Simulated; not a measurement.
**AlRu (Pm-3m): electron–phonon coupling and resistivity**

Question: is the lattice of AlRu (Pm-3m) stable, and if so, what are its coupling constant and resistivity?

Program: an electronic-structure code. Level of theory: DFT PBE, scalar-relativistic, plane waves, PAW; PAW set soft_1. Results are calculated unless marked as measured.

### Step 1. The starting structure

Symmetry: Pm-3m, No. 221, cubic system. The conventional cell has a = 2.992 Å, b = 2.992 Å, c = 2.992 Å, α = 90.00°, β = 90.00°, γ = 90.00°. Al has 8 Ru at 2.59 Å nearest. Nearest to Ru lie 8 Al at 2.59 Å. Farther neighbours are not listed.

### Step 2. Relaxing cell and atoms

The structure is brought to rest under this functional.

The input, input.yaml:

```yaml
crystal:
  lattice:
    - [2.9916, 0.0, 0.0]
    - [0.0, 2.9916, 0.0]
    - [0.0, 0.0, 2.9916]
  atoms:
    - { symbol: Al, position: [0.0, 0.0, 0.0] }
    - { symbol: Ru, position: [0.5, 0.5, 0.5] }
kpoints:
  mp_grid: { grid: [10, 10, 10] }
hamiltonian:
  xc: pbe
  pseudopotentials: { kind: paw, paw: { folder: soft_1 } }
scf:
  occupations: { method: gaussian, width: 0.1 }
output:
  forces: true
  stress: true
  eigenvalues: true
relax:
  adjacent_minimum: "off"
  f_tol: 0.005
  max_steps: 80
  cell: { stress_tol: 0.05 }
```

Started as:

```sh
$ dft run input.yaml --threads 16 --pin off --max-ram 92160MiB --backend cuda --events-out ev --progress --plain --runs-dir out --max-vram 78GiB
```

Numbers of over 12 decimals in the logs are rounded to 6 here.

Output:

```text
Engine: dft, aarch64-unknown-linux-gnu
Pseudopotentials: kind: paw
Pseudopotential: Al, paw, valence charge 3, recommended cutoff 420 eV (normal), soft_1/Al.paw
Pseudopotential: Ru, paw, valence charge 16, recommended cutoff 420 eV (normal), soft_1/Ru.paw
Functional definition: PBE
  parameter kappa = 0.804
  parameter beta = 0.066725
  exchange = pbe_x(kappa = kappa, mu = beta*pi^2/3)
  correlation = pbe_c(beta = beta)
[...]
Crystal: 2 atoms, lattice volume = 26.774 Å³
Basis set: ecut = 420 eV, 485 PW (Γ), exchange–correlation on 40×40×40 points (8 copies of the dense FFT grid, shifted against one another)
Bands: 14, of which v1, the nominal top of the filled ones, is band 10 counted from 1 (9 counted from 0)
Symmetry: 48 space group operations
Space group: Pm-3m (ITA 221), of the structure as read, at distance tolerance 3.0e-5 Å
k-points: 56 of 1000
Non-local potential: Al, projectors of the file, l = 0: 2, l = 1: 2, l = 2: 1
Non-local potential: Ru, projectors of the file, l = 0: 3, l = 1: 2, l = 2: 2, l = 3: 1
PAW form: soft (Blöchl's): semilocal exchange-correlation on the pseudo side does not see the compensation charge
PAW one-centre angular grid: Al, 110 points (default); XC on 64 Gauss nodes
PAW one-centre angular grid: Ru, 590 points (default); XC on 64 Gauss nodes
Initial density: superposition of atomic densities (chi_scale 0.1, normalization cell, long waves kept (reshape's long-wave potential 0.00 eV rms))
Initial wavefunctions: pseudopotential atomic-orbital guess
[...]
Functional: x = pbe(κ = 0.804, μ = 0.219515), c = pbe(β = 0.066725)
SCF iter   1: F=—  HF=-6418.405832 eV  |F-HF|=—  |Δ(HF+E_count)|=         —  Δρ=1.10e-1  dr2=3.84e0  ethr=3.10e-3  ⟨swp⟩=4.2  Hψ=3951  notcnv=0
preconditioner: auto → none  [metal: Δε(μ)=0.042 eV  Ē_g=8.768 eV  σ=0.100 eV  W_gap=0.23  n_scr=6 (ndim 8)  ℏωp=23.8 eV  f_vac=0.000  D(μ)=1.36/eV (n_scr^D=18)  sad-step TF]
SCF iter   2: F=—  HF=-6417.839429 eV  |F-HF|=—  |Δ(HF+E_count)|=   5.66e-1  Δρ=6.54e-2  dr2=1.42e0  ethr=3.10e-3  ⟨swp⟩=2.8  Hψ=1773  notcnv=0
[...]
SCF iter   6: F=-6417.518689 eV  HF=-6417.518689 eV  |F-HF|=2.81e-8  |Δ(HF+E_count)|=   2.07e-7  Δρ=1.04e-5  dr2=3.32e-8  ethr=5.26e-10  ⟨swp⟩=5.5  Hψ=4798  notcnv=0
SCF 1 converged in 6 iterations: F = -6417.518689 eV  dr2 = 3.32e-8
  greatest PAW one-centre occupation: 1.000 electrons in one spin orbital (limit 2), on the Ru atom at site 1 (counted from 0), in its partial waves of l = 0
relax step   1: F+E_penalty+E_count = -6417.51868926 eV  Δ(F+E_penalty+E_count) = +0.000e0 eV  max|allowed force component| = 2.137e-24 eV/Å  Δτ_max = 0.0000 Å  P = +2.555 GPa  Ω = 26.774 Å³  (6 SCF iters, dr2 threshold 1.00e-7 eV, accepted)
[...]
Crystal: 2 atoms, lattice volume = 27.180 Å³
Basis set: ecut = 420 eV, 515 PW (Γ), exchange–correlation on 40×40×40 points (8 copies of the dense FFT grid, shifted against one another)
[...]
iter 1 solved again at ethr=6.04e-6 eV; its pass at ethr=3.10e-3 eV (dr2=1.15e-3 eV) is discarded
SCF iter   1: F=—  HF=-6417.521089 eV  |F-HF|=—  |Δ(HF+E_count)|=         —  Δρ=1.78e-3  dr2=1.22e-3  ethr=6.04e-6  ⟨swp⟩=1.3  Hψ=4439  notcnv=0
preconditioner: auto → none  [metal: Δε(μ)=0.030 eV  Ē_g=8.771 eV  σ=0.100 eV  W_gap=0.17  n_scr=6 (ndim 8)  ℏωp=23.6 eV  f_vac=0.000  D(μ)=1.89/eV (n_scr^D=18)]
SCF iter   2: F=—  HF=-6417.520858 eV  |F-HF|=—  |Δ(HF+E_count)|=   2.32e-4  Δρ=6.47e-4  dr2=1.44e-4  ethr=6.04e-6  ⟨swp⟩=1.2  Hψ=804  notcnv=0
[...]
SCF iter   6: F=-6417.520803 eV  HF=-6417.520803 eV  |F-HF|=0.00e0  |Δ(HF+E_count)|=    0.00e0  Δρ=4.62e-8  dr2=2.73e-13  ethr=1.00e-12  ⟨swp⟩=1.0  Hψ=1831  notcnv=0
SCF 2 converged in 6 iterations: F = -6417.520803 eV  dr2 = 2.73e-13
relax step   2: F+E_penalty+E_count = -6417.52080328 eV  Δ(F+E_penalty+E_count) = -2.114e-3 eV  max|allowed force component| = 1.104e-26 eV/Å  Δτ_max = 0.0000 Å  P = -0.586 GPa  Ω = 27.180 Å³  energy of the carried Pulay correction = -3.305e-4 eV  (6 SCF iters, dr2 threshold 2.00e-7 eV, accepted)
[...]
Crystal: 2 atoms, lattice volume = 27.104 Å³
[...]
iter 1 solved again at ethr=2.31e-7 eV; its pass at ethr=3.10e-3 eV (dr2=4.40e-5 eV) is discarded
[...]
SCF iter   6: F=-6417.521009 eV  HF=-6417.521009 eV  |F-HF|=1.82e-12  |Δ(HF+E_count)|=  1.82e-12  Δρ=5.49e-9  dr2=4.69e-15  ethr=1.00e-12  ⟨swp⟩=1.0  Hψ=1792  notcnv=0
SCF 3 converged in 6 iterations: F = -6417.521009 eV  dr2 = 4.69e-15
relax step   3: F+E_penalty+E_count = -6417.52100900 eV  Δ(F+E_penalty+E_count) = -2.057e-4 eV  max|allowed force component| = 4.838e-29 eV/Å  Δτ_max = 0.0000 Å  P = -0.012 GPa  Ω = 27.104 Å³  energy of the carried Pulay correction = -2.684e-4 eV  (6 SCF iters, dr2 threshold 2.00e-7 eV, accepted)
[...]
iter 1 solved again at ethr=1.32e-8 eV; its pass at ethr=3.10e-3 eV (dr2=2.51e-6 eV) is discarded
SCF iter   1: F=—  HF=-6417.521246 eV  |F-HF|=—  |Δ(HF+E_count)|=         —  Δρ=4.79e-5  dr2=3.00e-8  ethr=1.32e-8  ⟨swp⟩=3.0  Hψ=6244  notcnv=0
[...]
SCF iter   2: F=—  HF=-6417.521261 eV  |F-HF|=—  |Δ(HF+E_count)|=   1.50e-5  Δρ=2.37e-5  dr2=5.24e-9  ethr=1.58e-10  ⟨swp⟩=2.4  Hψ=1264  notcnv=0
SCF iter   3: F=—  HF=-6417.521262 eV  |F-HF|=—  |Δ(HF+E_count)|=   2.45e-7  Δρ=3.62e-6  dr2=1.56e-10  ethr=2.76e-11  ⟨swp⟩=2.7  Hψ=1314  notcnv=0
iter 4 did not close the SCF: its close was put off for the readings that it lacked (scf_convergence_deferred on its scf_iter line)
[...]
iter 7 did not close the SCF: its close was put off for the readings that it lacked (scf_convergence_deferred on its scf_iter line)
SCF iter   7: F=-6417.521262 eV  HF=-6417.521262 eV  |F-HF|=9.09e-13  |Δ(HF+E_count)|=  9.09e-13  Δρ=1.26e-10  dr2=3.51e-18  ethr=1.00e-12  ⟨swp⟩=1.0  Hψ=784  notcnv=0
SCF iter   8: F=-6417.521262 eV  HF=-6417.521262 eV  |F-HF|=0.00e0  |Δ(HF+E_count)|=  9.09e-13  Δρ=4.59e-11  dr2=6.33e-19  ethr=1.00e-12  ⟨swp⟩=1.2  Hψ=1811  notcnv=0
SCF 4 converged in 8 iterations: F = -6417.521262 eV  dr2 = 6.33e-19
relax step   4: F+E_penalty+E_count = -6417.52126151 eV  Δ(F+E_penalty+E_count) = -2.525e-4 eV  max|allowed force component| = 2.021e-30 eV/Å  Δτ_max = 0.0000 Å  P = -0.009 GPa  Ω = 27.104 Å³  stress off target by 8.59e-3 GPa  SCF on the basis re-selected at this cell (its energy is not comparable with the rows above)  (8 SCF iters)
basis re-selected at this cell: Δ(F+E_penalty+E_count) = -2.525e-4 eV, ΔP = +0.003 GPa vs the last step (what re-selecting the basis moved, of the pressure what is left beyond the Pulay correction that the steps carried, after the strain that the cell walked since its last selection, with what the two solves' SCF thresholds leave and, on support functions, any second-order correction that the steps lacked; it is no measure of the basis error at this ecutwfc). The dense FFT grid was sized anew with the basis: this SCF ran on 24×24×24 points, the steps before it on 20×20×20, so part of this shift can come from that change (see relax.cell in the input reference). [rest of the remark cut]
SCF converged after 8 iterations
Free energy (F): -6417.521262 eV
Harris-Foulkes:  -6417.521262 eV  (|F-HF|=0.00e0)
Internal energy: -6417.512041 eV  (E = F + TS)
E sigma→0 (E₀):  -6417.516651 eV
Entropy (-TS):   -0.009220 eV (-4.610 meV/atom)
Fermi energy:    15.780796 eV
--- Per-component energies (eV) ---
  E_band       = -126.089193
  E_kinetic    = 487.485767
  E_local      = -1822.917530  (includes V_loc(G=0)·N_el)
  E_nonlocal   = 425.234004
  E_hartree    = 661.193992
  E_xc         = -209.172990
  E_vxc        = -246.084768  (∫ρ·V_xc dr)
  E_paw        = -3972.637125  (= ΣΔE_a)
  E_vpaw       = -292.195314  (= ΣTr[D̂ρ^β])
  E_aug_tail   = 0.000663  (compensation charges beyond the density's cutoff)
  E_ewald      = -1986.698823
  E_smearing   = -0.009220  (= −TS)
  E_closure    = 0.000000  (closes the sum)
  Σ components = -6417.521262   (vs F -6417.521262, Δ=0.00e0)
--- Forces (eV/Å), atoms counted from 1 ---
  atom   1  Al    -0.00000000     0.00000000    -0.00000000
  atom   2  Ru    -0.00000000     0.00000000    -0.00000000
  max |Σ_I F_I| component: 4.37e-30 eV/Å
--- Stress (GPa, compression-positive) ---
       -0.008587      -0.000000       0.000000
       -0.000000      -0.008587       0.000000
        0.000000       0.000000      -0.008587
  P = ⅓ Tr σ = -0.0086 GPa (-0.086 kbar)
--- Band table (eV; the first three rows and the last of 56) ---
  k-point 0: bands = [... 6 lower, 12.2604, 15.9361, 15.9361, 15.9361, 21.7950, 21.7950, 21.7950, 26.6271]
  k-point 1: bands = [... 6 lower, 12.3262, 15.7088, 15.7088, 15.9590, 20.9310, 22.1674, 22.1674, 26.2207]
  k-point 2: bands = [... 6 lower, 12.5064, 15.1991, 15.1991, 16.0197, 19.4465, 23.1131, 23.1131, 25.2695]
  k-point 55: bands = [... 6 lower, 11.2074, 17.3543, 17.3543, 18.2877, 19.8660, 19.8660, 19.8660, 24.1893]
--- Relaxed structure (3 steps of the walk, 3 accepted, 1 SCFs on fresh bases) ---
  F+E_penalty+E_count = -6417.52126151 eV   max|allowed force component| = 2.021e-30 eV/Å   (the final SCF, on the basis selected at the relaxed cell)
  cell:  # Å, volume = 27.1037 Å³
    - [3.003835, 0, 0]
    - [0, 3.003835, 0.0]
    - [0, 0.0, 3.003835]
  atoms:
    - { symbol: Al, position: [0, 0, 0] }
    - { symbol: Ru, position: [0.5, 0.5, 0.5] }
```

Run time: 2.1 s. Hardware: 1 × NVIDIA GB200 with 16 threads of Arm Neoverse V2, shared host; peak memory 1 GiB.

The steps of the relaxation:

| step | energy less that of the first step (eV) | largest force component (eV/Å) | pressure (GPa) | volume (Å³) |
| --- | --- | --- | --- | --- |
| 1 | 0.0000 | 0.0000 | 2.55 | 26.77 |
| 2 | -0.0021 | 0.0000 | -0.59 | 27.18 |
| 3 | -0.0023 | 0.0000 | -0.01 | 27.10 |
| 4* | -0.0026 | 0.0000 | -0.01 | 27.10 |

Relaxation steps marked * repeat the geometry before them on a plane-wave basis chosen anew for their cell, so energy and pressure can jump there.

The run keeps the 48 symmetry operations that it works with, so distortions that break them were not tested.

| conventional cell, symmetrised | before | after | change |
| --- | --- | --- | --- |
| a (Å) | 2.992 | 3.004 | +0.4 % |
| b (Å) | 2.992 | 3.004 | +0.4 % |
| c (Å) | 2.992 | 3.004 | +0.4 % |
| volume (Å³/atom) | 13.39 | 13.55 | +1.2 % |

Final coordinates:

```
Al Ru
1.0
     3.00383    0.00000    0.00000
     0.00000    3.00383    0.00000
     0.00000    0.00000    3.00383
Al Ru
1 1
Direct
  0.00000 0.00000 0.00000
  0.50000 0.50000 0.50000
```

Numbers from this step:

| Item | Value |
| --- | --- |
| pressure | -0.008587 GPa |
| volume per atom | 13.55 Å³/atom |
| metallic on mesh | yes |
| gap on the k-mesh | 0 eV |

The largest force is now zero by symmetry and the largest stress component 0.0086 GPa, small enough for phonons.

### Step 3. Electron–phonon run: q 2×2×2, k 8×8×8, scattering 12×12×12

Phonons, couplings and the Boltzmann equation in one run.

The input, input.yaml:

```yaml
crystal:
  lattice:
    - [3.0038346712, 0.0, 0.0]
    - [0.0, 3.0038346712, 0.0]
    - [0.0, 0.0, 3.0038346712]
  atoms:
    - { symbol: Al, position: [0.0, 0.0, 0.0] }
    - { symbol: Ru, position: [0.5, 0.5, 0.5] }
kpoints:
  mp_grid: { grid: [8, 8, 8] }
hamiltonian:
  xc: pbe
  pseudopotentials: { kind: paw, paw: { folder: soft_1 } }
scf:
  occupations: { method: methfessel_paxton, width: 0.2 }
output:
  eigenvalues: true
phonons:
  method: dfpt
  qmesh: [2, 2, 2]
  temperatures: { t_max: 1000, t_step: 50 }
  qpath:
    path:
      - [[0.0, 0.0, 0.0], [0.0, 0.5, 0.0], [0.5, 0.5, 0.0], [0.0, 0.0, 0.0], [0.5, 0.5, 0.5], [0.0, 0.5, 0.0]]
      - [[0.5, 0.5, 0.5], [0.5, 0.5, 0.0]]
    npoints: 6
  electrical_resistivity:
    mesh: [12, 12, 12]
    temperatures: [20.0, 50.0, 80.0, 100.0, 150.0, 200.0, 273.0, 300.0, 400.0, 500.0, 600.0, 800.0]
  superconductivity: { mesh: [12, 12, 12] }
```

Output:

```text
[...]
Crystal: 2 atoms, lattice volume = 27.104 Å³
Basis set: ecut = 420 eV, 515 PW (Γ), exchange–correlation on 48×48×48 points (8 copies of the dense FFT grid, shifted against one another)
Bands: 14, of which v1, the nominal top of the filled ones, is band 10 counted from 1 (9 counted from 0)
Symmetry: 48 space group operations
k-points: 35 of 512
[...]
SCF iter   1: F=—  HF=-6418.369664 eV  |F-HF|=—  |Δ(HF+E_count)|=         —  Δρ=1.10e-1  dr2=3.97e0  ethr=3.10e-3  ⟨swp⟩=4.2  Hψ=2380  notcnv=0
[...]
SCF iter   2: F=—  HF=-6417.793792 eV  |F-HF|=—  |Δ(HF+E_count)|=   5.76e-1  S|Δr|=    0.00e0  Δρ=6.59e-2  dr2=1.47e0  ethr=3.10e-3  ⟨swp⟩=2.8  Hψ=1103  notcnv=0
[...]
SCF iter   8: F=-6417.478420 eV  HF=-6417.478420 eV  |F-HF|=9.09e-13  |Δ(HF+E_count)|=  2.00e-11  S|Δr|=    0.00e0  Δρ=8.21e-8  dr2=4.79e-13  ethr=1.00e-12  ⟨swp⟩=5.1  Hψ=2044  notcnv=0
SCF 1 converged in 8 iterations: F = -6417.478420 eV  dr2 = 4.79e-13
[...]
phonons: the bands overlap, so this run is a metal and interpolates without the dipole-dipole term. If the crystal is really an insulator or semiconductor, its LO-TO splitting is missing
[...]
NSCF: frozen V_eff on 35 k-points, pencils in batches of 32, up to order 56
[...]
NSCF: frozen V_eff on 35 k-points
[...]
DFPT response loops at q = (0, 0, 0) (fractional): preconditioner auto → Kerker (q_TF=auto, 2.571 Å⁻¹) (partly filled bands, converged f_vac=0.000); β = 1.00, the filter's whole step (`scf.mixing.beta` (0.50) is not read by the response loops under this deck's `scf.mixing.preconditioner`; to damp them name `kerker` or `kerker_dos`, under which they read `scf.mixing.beta`, and type it under 1.00, their step now; both keys bind the ground state too); Anderson in place of MSR1; while a model of the screening serves, it and β = 1 on shorter waves in the place of filter and β
[...]
SCF iter   1: F=—  HF=-6418.369664 eV  |F-HF|=—  |Δ(HF+E_count)|=         —  Δρ=1.10e-1  dr2=3.97e0  ethr=3.10e-3  ⟨swp⟩=4.2  Hψ=2380  notcnv=0
[...]
SCF iter   3: F=—  HF=-6417.477971 eV  |F-HF|=—  |Δ(HF+E_count)|=   3.16e-1  S|Δr|=    0.00e0  Δρ=3.03e-3  dr2=1.10e-3  ethr=3.10e-3  ⟨swp⟩=2.1  Hψ=809  notcnv=0
[...]
SCF 2 converged in 8 iterations: F = -6417.478420 eV  dr2 = 4.73e-13
[...]
SCF converged after 8 iterations
[...]
mean free path at 80 K (of a tensor a third of its trace): 28.7 nm by what each carries, 26.0 by the Fermi surface alone
  Hall coefficient in a weak field at 80 K (a third of the trace): 1.341e-10 m³/C (as a tensor it moves by 13.4 % between the two finest meshes); by each state's relaxation time: 1.334e-10 m³/C; by a constant relaxation time: 1.185e-10 m³/C
[...]
the resistivity times a path that all electrons share, by the Fermi surface of the deck's mesh alone (a third of the trace): 5.853e-16 Ω·m²
  not converged in the mesh (λ; λ_tr; the resistivity at 20 K by 17.75 %; the resistivity at 50 K by 20.31 %; the resistivity at 80 K by 20.30 %; the resistivity at 100 K by 20.39 %; the resistivity at 150 K by 20.65 %; the resistivity at 200 K by 20.79 %; the resistivity at 273 K by 20.79 %; the resistivity at 300 K by 20.75 %; the resistivity at 400 K by 20.54 %; the resistivity at 500 K by 20.39 %; the resistivity [...]
  vibrations of 8 cells: unjudged by the run; compare a larger repeat
  the changes of the potential over all sites missed a rigid shift's by 0.00 % (the site terms' by 0.15 %)
  between the force constants' wavevectors the phonons are obtained by Fourier interpolation alone: along a vector of fewer than three repeats the shortest translation of the supercell is 6.008 Å, and under 7.500 Å the phonon self-energy is left out by default: enlarge phonons.supercell (under dfpt, phonons.qmesh)
--- Superconductivity: potentials and phonons of a 2×2×2 supercell ---
           mesh         λ    ħω_log (meV)  μ* declared at (meV)
       12×12×12    0.6003          13.200               16.592
          6×6×6    0.6239          13.327               16.868
          3×3×3    0.3493          13.417               16.907
  λ by the species' shares of the modes' patterns: Al 0.1338, Ru 0.4665
  with the Fermi level up to 42.4 meV (the hardest mode) off, states and modes as they are: density of states 0.8050 to 0.8449 /eV of one spin and cell, λ 0.5680 to 0.6140
  transition temperature on the deck's mesh (K), isotropic and anisotropic, restricted to the Fermi surface (FSR) and over the full bandwidth (FBW), and the last with the density of states resolved in a narrower window:
        μ*   McMillan   Allen–Dynes      iso. FSR      iso. FBW    aniso. FSR    aniso. FBW  narrow window
      0.08      4.290         4.436         4.116         4.102         4.517         4.525          4.522
      0.10      3.508         3.616         3.285         3.275         3.676         3.684          3.683
      0.12      2.797         2.876         2.560         2.551         2.934         2.940          2.940
      0.13      2.470         2.537         2.237         2.228         2.600         2.604          2.605
      0.14      2.164         2.219         1.940         1.931         2.291         2.293          2.295
      0.16      1.613         1.651         1.422         1.413         1.744         1.742          1.745
      0.20      0.772         0.788         0.676         0.665         0.923         0.915          0.920
  isotope coefficients −∂ln Tc/∂ln M under μ* = 0.13, the force constants as they are, of the isotropic transitions restricted to the Fermi surface and over the full bandwidth: Al 0.056 and 0.056, Ru 0.327 and 0.325
  gaps at the Fermi level over the full bandwidth under μ* = 0.1, 0.921 K: 0.400 to 0.845 meV
[...]
not converged in the mesh (λ, the transition temperature): between neighbouring meshes, the two finest first, λ moves by 3.94 % and 44.01 % and the anisotropic transition temperature over the full bandwidth at μ* = 0.13 by 15.99 % and 95.05 %; converged means that the two finest part by at most 2.00 % and 5.00 %
  vibrations of 8 cells: unjudged by the run; compare a larger repeat
[...]
```

Run time: 11 s. Hardware: 1 × NVIDIA GB200 with 16 threads; peak memory 1.3 GiB.

Numbers from this step:

| Quantity | Value |
| --- | --- |
| zero-point energy | 0.08093 eV/cell |
| share of imaginary modes in the plain interpolation between solved wavevectors | 0 |
| highest frequency, solved or plainly interpolated | 341.6 cm⁻¹ |
| Debye temperature (second moment) | 441 K |
| resistivity at 300 K | 12.54 μΩ cm |
| coupling constant λ | 0.6003 |
| density of states at the Fermi level | 0.8449 states/eV a spin and cell |
| log mean phonon energy ħω_log | 13.2 meV |
| transport coupling constant λ_tr | 0.6538, 0.6538, 0.6538 (xx, yy, zz) |
| Drude plasma energy | 7.364, 7.364, 7.364 eV (xx, yy, zz) |
| resistivity times mean free path | 5.853, 5.853, 5.853 × 10⁻¹⁶ Ω m² (xx, yy, zz) |
| second-moment phonon energy ħω₂ | 16.59 meV |
| coupling λ by branch | 0.321, 0.162, 0.0704, 0.0194, 0.014, 0.0143 (branches by rank of frequency) |

Phonon-limited, linearised Boltzmann equation on a 12x12x12 mesh. Table of resistivity, along x by temperature:

| temperature (K) | resistivity, along x (μΩ cm) |
| --- | --- |
| 20 | 0.0297 |
| 50 | 0.844 |
| 80 | 2.25 |
| 100 | 3.23 |
| 150 | 5.65 |
| 200 | 7.99 |
| 273 | 11.3 |
| 300 | 12.5 |
| 400 | 17.0 |
| 500 | 21.4 |
| 600 | 25.8 |
| 800 | 34.4 |

By its own test the run is not converged in the mesh. λ = 0.600 and 12.5 μΩ cm at 300 K. The run's own test puts 21 % between its two finest meshes on the component of the resistivity at 300 K that moves most, so it is not converged.

(Continued in part 2 of 2.)

[Logs are printed without paths, hosts, clocks, repeated set-up lines and the standing remarks that a program may print on its own settings, such as how far it seeks lower states.]

[Hosts, paths, dates, database ids (printed as entryN), source tags and the programs' standing remarks are cut or masked in the printed files.]
